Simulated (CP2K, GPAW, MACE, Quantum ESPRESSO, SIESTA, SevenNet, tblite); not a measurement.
## Running graphene armchair nanoribbon, H-capped (84 atoms) with CP2K

Wanted: CP2K inputs and outputs for graphene armchair nanoribbon, H-capped (84 atoms), checked against a plane-wave reference.

Program: CP2K 2026.2. Level of theory: the method is named at each step. Results are calculated unless marked as measured.

### 1. Set-up

The cell holds 84 atoms: 72 C and 12 H. Its edges and angles: a = 12.783 Å, b = 25.418 Å, c = 10.000 Å, α = 90.0°, β = 90.0°, γ = 90.0°. It derives from C (graphene). Graphene (a = 2.46 Å), rectangular cell with x along the armchair direction; strip nominally 15 Å wide, 3 periods, edges capped with H, 10 Å of vacuum; minimised with a classical potential. Then every atom was moved at random, 0.02 Å r.m.s. a Cartesian component (hydrogen 0.6 of that). Regions: sheet, 72 atoms (72 C); hydrogen, 12 atoms (12 H). Vacuum lies along b and c. The structure's axis is a.

The yardstick, on the same geometry:

* method: Kohn-Sham DFT, PBE, SSSP efficiency 1.3.0 pseudopotentials, plane waves (Quantum ESPRESSO 7.5); sssp-pbe-1.3.0-efficiency, cutoffs 60/480 Ry, Γ point
* r.m.s. force component: 1.395 eV/Å
* longest force: 6.256 eV/Å
* gap (highest filled to lowest empty level): 0.5207 eV
* time: 53 min on 1 thread of Arm Neoverse N1, shared host
* CPU time: 53 min

### 2. PBE, DZVP-MOLOPT-SR, 450/50 Ry, diagonalisation

Method: Kohn-Sham DFT, PBE, GTH-PBE pseudopotentials, Gaussian and plane waves, DZVP-MOLOPT-SR-GTH, diagonalisation.

File input.inp:

```
&GLOBAL
  PROJECT cell
  RUN_TYPE ENERGY_FORCE
  PRINT_LEVEL LOW
&END GLOBAL
&FORCE_EVAL
  METHOD QS
  &DFT
    BASIS_SET_FILE_NAME BASIS_MOLOPT
    POTENTIAL_FILE_NAME GTH_POTENTIALS
    &MGRID
      CUTOFF 450
      REL_CUTOFF 50
    &END MGRID
    &QS
      EPS_DEFAULT 1.0E-12
    &END QS
    &SCF
      SCF_GUESS ATOMIC
      EPS_SCF 5.0E-06
      MAX_SCF 200
      ADDED_MOS 36
      &DIAGONALIZATION
        ALGORITHM STANDARD
      &END DIAGONALIZATION
      &SMEAR ON
        METHOD FERMI_DIRAC
        ELECTRONIC_TEMPERATURE [K] 580
      &END SMEAR
      &MIXING
        METHOD BROYDEN_MIXING
        ALPHA 0.2
        NBROYDEN 12
        BETA 0.05
      &END MIXING
      &PRINT
        &RESTART OFF
        &END RESTART
      &END PRINT
    &END SCF
    &XC
      &XC_FUNCTIONAL PBE
      &END XC_FUNCTIONAL
    &END XC
    &PRINT
      &MULLIKEN ON
      &END MULLIKEN
      &HIRSHFELD ON
        SHAPE_FUNCTION DENSITY
      &END HIRSHFELD
      &MO ON
        EIGENVALUES T
        OCCUPATION_NUMBERS T
        MO_INDEX_RANGE 139 162
        &EACH
          QS_SCF 0
        &END EACH
        ADD_LAST NUMERIC
      &END MO
    &END PRINT
  &END DFT
  &SUBSYS
    &CELL
      A 12.78253 0.00000 0.00000
      B 0.00000 25.41794 0.00000
      C 0.00000 0.00000 10.00000
    &END CELL
    &COORD
      C 0.69000 7.27055 5.01290
      C 1.45043 6.09548 4.97680
      C 2.81561 6.13767 4.99960
      C 3.61643 7.28809 5.00910
      C 0.69269 9.68042 5.00000
      C 1.40301 8.48222 5.00700
      C 2.86099 8.48934 5.00100
      C 3.56403 9.69364 4.99810
      C 0.72694 12.08623 5.00330
      C 1.42576 10.92438 5.02620
      C 2.80398 10.89820 5.01220
      C 3.60148 12.09564 4.99860
      C 0.70994 14.50373 4.98840
      C 1.42615 13.33857 5.02500
      C 2.82941 13.27350 5.01920
      C 3.57003 14.50780 5.00920
      C 0.67032 16.93699 5.01290
      C 1.42512 15.75023 4.99660
      C 2.83018 15.72837 5.00300
      C 3.52964 16.94741 5.00490
      C 0.69895 19.30467 5.00810
      C 1.39304 18.12477 5.03090
      C 2.87875 18.15629 5.01470
      C 3.59061 19.31636 5.04460
      C 4.94313 7.28809 5.01000
      C 5.74766 6.11708 5.00490
      C 7.09891 6.08810 4.97980
      C 7.85346 7.26165 4.99350
      C 4.94121 9.71423 5.01760
      C 5.67787 8.51984 4.96930
      C 7.10594 8.52594 4.96580
      C 7.84541 9.69720 5.02100
      C 4.95873 12.07123 4.98500
      C 5.71532 10.88244 4.99570
      C 7.07551 10.92336 5.00950
      C 7.82035 12.08140 5.02760
      C 5.00756 14.54415 4.96960
      C 5.65947 13.28265 5.01410
      C 7.11271 13.34696 5.00410
      C 7.82176 14.53245 5.00640
      C 4.99912 16.92606 4.97980
      C 5.67838 15.72989 5.00930
      C 7.12843 15.68414 5.01690
      C 7.79389 16.91869 5.03460
      C 4.93291 19.28967 5.01130
      C 5.67723 18.15731 5.02550
      C 7.08101 18.16442 4.95220
      C 7.79364 19.29755 5.01570
      C 9.20969 7.29622 4.98200
      C 10.01703 6.12115 5.00990
      C 11.34360 6.13589 5.00400
      C 12.08601 7.29469 4.98000
      C 9.25979 9.71219 4.98990
      C 9.94864 8.50611 4.98440
      C 11.35472 8.49264 5.03510
      C 12.05904 9.68296 4.99210
[... 24 atom lines left out ...]
      H 9.56082 5.10189 5.00030
      H 11.75469 5.13188 4.98510
      H 9.63189 20.30512 5.01090
      H 11.67441 20.27259 5.01320
    &END COORD
    &KIND C
      BASIS_SET DZVP-MOLOPT-SR-GTH-q4
      POTENTIAL GTH-PBE-q4
    &END KIND
    &KIND H
      BASIS_SET DZVP-MOLOPT-SR-GTH-q1
      POTENTIAL GTH-PBE-q1
    &END KIND
  &END SUBSYS
  &PRINT
    &FORCES ON
    &END FORCES
  &END PRINT
&END FORCE_EVAL
```

Launch:

```bash
$ OMP_NUM_THREADS=2 cp2k.psmp -i input.inp > output.txt
```

Numbers of over 12 decimals in the logs are rounded to 6 here.

Log:

```text
CP2K| version string:                                       CP2K version 2026.2
 CP2K| Input file name                                                 input.inp
 GLOBAL| Basis set file name                                        BASIS_MOLOPT
 GLOBAL| Potential file name                                      GTH_POTENTIALS
 GLOBAL| Run type                                                   ENERGY_FORCE
 GLOBAL| Total number of message passing processes                             1
 GLOBAL| Number of threads for this process                                    2
 TOTAL NUMBERS AND MAXIMUM NUMBERS
  Total number of            - Atomic kinds:                                   2
                             - Atoms:                                         84
                             - Shell sets:                                    84
                             - Shells:                                       396
                             - Primitive Cartesian functions:                420
                             - Cartesian basis functions:                   1068
                             - Spherical basis functions:                    996
  Maximum angular momentum of- Orbital basis functions:                        2
                             - Local part of the GTH pseudopotential:          2
                             - Non-local part of the GTH pseudopotential:      0
 SCF PARAMETERS         Density guess:                                    ATOMIC
                        max_scf:                                             200
                        eps_scf:                                        5.00E-06
                        added MOs                                        36    0
                        Mixing method:                            BROYDEN_MIXING
                                                charge density mixing in g-space
                        Smear method:                                FERMI_DIRAC
                        Electronic temperature [K]:                        580.0
                        Electronic temperature [a.u.]:                  1.84E-03
                        Accuracy threshold:                             1.00E-10
 Extrapolation method: initial_guess
 Number of electrons:                                                        300
 Number of occupied orbitals:                                                150
 Number of molecular orbitals:                                               186
 Number of orbital functions:                                                996
 Number of independent orbital functions:                                    996
 SCF WAVEFUNCTION OPTIMIZATION
  Step     Update method      Convergence         Total energy    Change
     1 NoMix/Diag. 0.20E+00     0.92536001      -413.0488743710 -4.13E+02
     2 Broy./Diag. 0.20E+00     0.03478726      -397.1757195997  1.59E+01
     3 Broy./Diag. 0.20E+00     0.06937817      -411.8555017707 -1.47E+01
     4 Broy./Diag. 0.20E+00     0.02699486      -418.9312027625 -7.08E+00
[...]
13 Broy./Diag. 0.20E+00     0.00000831      -416.8720346417 -1.85E-04
    14 Broy./Diag. 0.20E+00     0.00000291      -416.8721936062 -1.59E-04
  *** SCF run converged in    14 steps ***
  Electronic density on regular grids:       -300.0000000000        0.0000000000
  Core density on regular grids:              299.9999999997       -0.0000000003
  Total charge density on r-space grids:       -0.0000000003
  Total charge density g-space grids:          -0.0000000003
  Overlap energy of the core charge distribution:               3.03035e-05
  Self energy of the core charge distribution:               -977.046258
  Core Hamiltonian energy:                                    311.037412
  Hartree energy:                                             380.322313
  Exchange-correlation energy:                               -131.185450
  Electronic entropic energy:                                  -0.000240188
  Fermi energy:                                                -0.075221
  Total energy:                                              -416.872194
  Total energy (extrapolated to T->0):                       -416.872074
 MO| EIGENVALUES AND OCCUPATION NUMBERS
 MO|
 MO|  Index      Eigenvalue [a.u.]        Eigenvalue [eV]             Occupation
 MO|    139              -0.182864              -4.975988               2.000000
 MO|    140              -0.181558              -4.940452               2.000000
 MO|    141              -0.162613              -4.424923               2.000000
[...]
MO|    161               0.025143               0.684173               0.000000
 MO|    162               0.029127               0.792574               0.000000
 MO| Sum:                                                             300.000000
 MO| E(Fermi):           -0.075221 a.u.         -2.046865 eV
 !-----------------------------------------------------------------------------!
                     Mulliken Population Analysis
 #  Atom  Element  Kind  Atomic population                           Net charge
       1     C        1          4.013059                             -0.013059
       2     C        1          4.037535                             -0.037535
       3     C        1          4.036793                             -0.036793
[...]
83     H        2          0.955556                              0.044444
      84     H        2          0.960086                              0.039914
 # Total charge                            300.000000                  0.000000
 !-----------------------------------------------------------------------------!
 !-----------------------------------------------------------------------------!
                           Hirshfeld Charges
  #Atom  Element  Kind  Ref Charge     Population                    Net charge
      1       C      1       4.000          4.002                        -0.002
      2       C      1       4.000          4.050                        -0.050
      3       C      1       4.000          4.046                        -0.046
[...]
83       H      2       1.000          0.949                         0.051
     84       H      2       1.000          0.953                         0.047
  Total Charge                                                           -0.000
 !-----------------------------------------------------------------------------!
 ENERGY| Total FORCE_EVAL ( QS ) energy [hartree]           -416.872313
 FORCES| Atomic forces [hartree/bohr]
 FORCES|   Atom     x               y               z               |f|
 FORCES|      1  3.57624181E-02  3.61779703E-03 -7.19968177E-03   3.66588928E-02
 FORCES|      2  6.48802741E-03  4.93326133E-04  5.07728020E-03   8.25328083E-03
 FORCES|      3  9.45001699E-03 -3.91841029E-02 -1.04069790E-03   4.03209597E-02
[...]
FORCES|     83  1.01469657E-02  1.18227468E-02  4.34707602E-04   1.55861228E-02
 FORCES|     84 -1.61102381E-02  1.58543835E-02 -2.20702816E-04   2.26042022E-02
 FORCES| Sum     2.93279331E-05 -2.02375646E-05  3.12729649E-05
 FORCES| Total atomic force                                       4.74097565E-05
```

Hardware: 2 threads of Arm Neoverse N1, shared host.

Banners, paths, timers and routine set-up lines are dropped from the logs unmarked, and long logs keep their key lines alone; longer cuts are marked.

Against the reference:

* r.m.s. force component: 1.417 eV/Å
* r.m.s. difference of force components: 43.99 meV/Å
* longest difference of force vectors: 192.7 meV/Å
* force difference over r.m.s. force: 3.152 %
* slope of forces against the reference's: 1.015
* correlation of force components: 0.9996
* gap (highest filled to lowest empty level): 0.5246 eV
* gap difference: 0.0039 eV

Length of the force difference by element (eV/Å):

```
element  atoms   mean  most
      C     72  0.057  0.19
      H     12  0.087  0.12
```

Levels nearest the highest filled one (eV from it): -2.67, -2.63, -2.12, -2.04, -1.97, -1.91, -1.85, -1.77, -1.65, -0.95, -0.51, 0.00, 0.52, 1.15, 1.35, 1.71, 1.92, 2.05, 2.13, 2.32, 2.37, 2.54, 2.99, 3.10.

The surroundings of C51, whose charge lies farthest from its element's mean, nearest first, numbered as they follow in the input and with coordinates relative to it.

```
atom      x      y      z  distance (Å)  bonds  Hirshfeld charge (e)     Fx     Fy  Fz (eV/Å)
 C51   0.00   0.00   0.00          0.00      3                 -0.05   1.03  -1.92      -0.18
 H82   0.41  -1.00  -0.02          1.09      1                  0.05   0.68   0.16       0.04
 C50  -1.33  -0.01   0.01          1.33      3                 -0.05  -3.13  -1.18      -0.14
 C52   0.74   1.16  -0.02          1.38      3                  0.00  -1.36   0.31       0.55
 H81  -1.78  -1.03   0.00          2.06      1                  0.05   0.04   0.99       0.06
 C55   0.01   2.36   0.03          2.36      3                  0.00   0.59  -0.79      -0.72
  C1   2.13   1.13   0.01          2.41      3                  0.00   1.84   0.19      -0.37
 C49  -2.13   1.16  -0.02          2.43      3                  0.00   3.95  -0.52       0.19
 H73   2.47  -1.03  -0.02          2.67      1                  0.05  -0.54  -0.32      -0.06
 C54  -1.39   2.37  -0.02          2.75      3                  0.00  -0.76  -1.07       0.23
```

Forces lie 3.2 % from the reference's.

### 3. PBE, SZV-MOLOPT-SR, 450/50 Ry, diagonalisation

Method: Kohn-Sham DFT, PBE, GTH-PBE pseudopotentials, Gaussian and plane waves, SZV-MOLOPT-SR-GTH, diagonalisation.

Changes to input.inp since step 2:

```diff
@@ -67,7 +67,8 @@
     &END CELL
-    &COORD
-[... 84 atom lines left out: the same atoms as in the first run ...]
-    &END COORD
+    &TOPOLOGY
+      COORD_FILE_NAME structure.xyz
+      COORD_FILE_FORMAT XYZ
+    &END TOPOLOGY
     &KIND C
-      BASIS_SET DZVP-MOLOPT-SR-GTH-q4
+      BASIS_SET SZV-MOLOPT-SR-GTH-q4
       POTENTIAL GTH-PBE-q4
@@ -75,3 +76,3 @@
     &KIND H
-      BASIS_SET DZVP-MOLOPT-SR-GTH-q1
+      BASIS_SET SZV-MOLOPT-SR-GTH-q1
       POTENTIAL GTH-PBE-q1
```

File structure.xyz:

```xyz
84

C 0.69000 7.27055 5.01290
C 1.45043 6.09548 4.97680
C 2.81561 6.13767 4.99960
C 3.61643 7.28809 5.00910
C 0.69269 9.68042 5.00000
C 1.40301 8.48222 5.00700
C 2.86099 8.48934 5.00100
C 3.56403 9.69364 4.99810
C 0.72694 12.08623 5.00330
C 1.42576 10.92438 5.02620
C 2.80398 10.89820 5.01220
C 3.60148 12.09564 4.99860
C 0.70994 14.50373 4.98840
C 1.42615 13.33857 5.02500
C 2.82941 13.27350 5.01920
C 3.57003 14.50780 5.00920
C 0.67032 16.93699 5.01290
C 1.42512 15.75023 4.99660
C 2.83018 15.72837 5.00300
C 3.52964 16.94741 5.00490
[... 60 atom lines left out ...]
H 9.56082 5.10189 5.00030
H 11.75469 5.13188 4.98510
H 9.63189 20.30512 5.01090
H 11.67441 20.27259 5.01320
```

Launch:

```bash
$ OMP_NUM_THREADS=1 cp2k.psmp -i input.inp > output.txt
```

Log:

```text
CP2K| version string:                                       CP2K version 2026.2
 CP2K| Input file name                                                 input.inp
 GLOBAL| Basis set file name                                        BASIS_MOLOPT
 GLOBAL| Potential file name                                      GTH_POTENTIALS
[... lines left out ...]
                        Smear method:                                FERMI_DIRAC
[... lines left out ...]
 Number of electrons:                                                        300
[... lines left out ...]
  Step     Update method    Convergence         Total energy    Change
[... lines left out ...]
  *** SCF run converged in    13 steps ***
[... lines left out ...]
  Fermi energy:                                                -0.042952
  Total energy:                                              -415.521097
  Total energy (extrapolated to T->0):                       -415.521059
[... lines left out ...]
 MO| E(Fermi):           -0.042952 a.u.         -1.168776 eV
[... lines left out ...]
     84       H      2       1.000          0.955                         0.045
  Total Charge                                                           -0.000
 !-----------------------------------------------------------------------------!
 ENERGY| Total FORCE_EVAL ( QS ) energy [hartree]           -415.521148
 FORCES| Atomic forces [hartree/bohr]
 FORCES|   Atom     x               y               z               |f|
 FORCES|      1  4.22298592E-02  4.15667438E-03 -9.26840443E-03   4.34343444E-02
 FORCES|      2  1.93518857E-03 -1.57226171E-02  6.58638110E-03   1.71559337E-02
 FORCES|      3  1.64516053E-02 -6.19501826E-02 -1.39592493E-03   6.41126279E-02
[...]
FORCES|     83  1.00925555E-02  8.85902102E-03  3.30447324E-04   1.34332098E-02
 FORCES|     84 -1.73530335E-02  1.31364227E-02 -5.32581932E-05   2.17645631E-02
 FORCES| Sum     1.06861171E-05 -3.77193205E-05 -2.08192873E-04
 FORCES| Total atomic force                                       2.11851865E-04
```

Against the reference:

* r.m.s. force component: 1.772 eV/Å
* r.m.s. difference of force components: 446.8 meV/Å
* longest difference of force vectors: 1686 meV/Å
* force difference over r.m.s. force: 32.02 %
* slope of forces against the reference's: 1.256
* correlation of force components: 0.9884
* gap (highest filled to lowest empty level): 0.6599 eV
* gap difference: 0.1392 eV

This is a coarse setting, run to see what it loses.

Against the first run (3.2 %), the force difference from the reference is 32 %, with 300 basis functions against 996: the smaller basis costs accuracy.

(Part 1 of 3 ends here.)

[Also dropped from logs without a mark: logging warnings of Python, and SIESTA's first energy breakdown and zero terms.]

[Logs are printed without paths, hosts, clocks, repeated set-up lines and the standing remarks that a program may print on its own settings, such as how far it seeks lower states.]

[Hosts, paths, dates, database ids (printed as entryN), source tags and the programs' standing remarks are cut or masked in the printed files.]
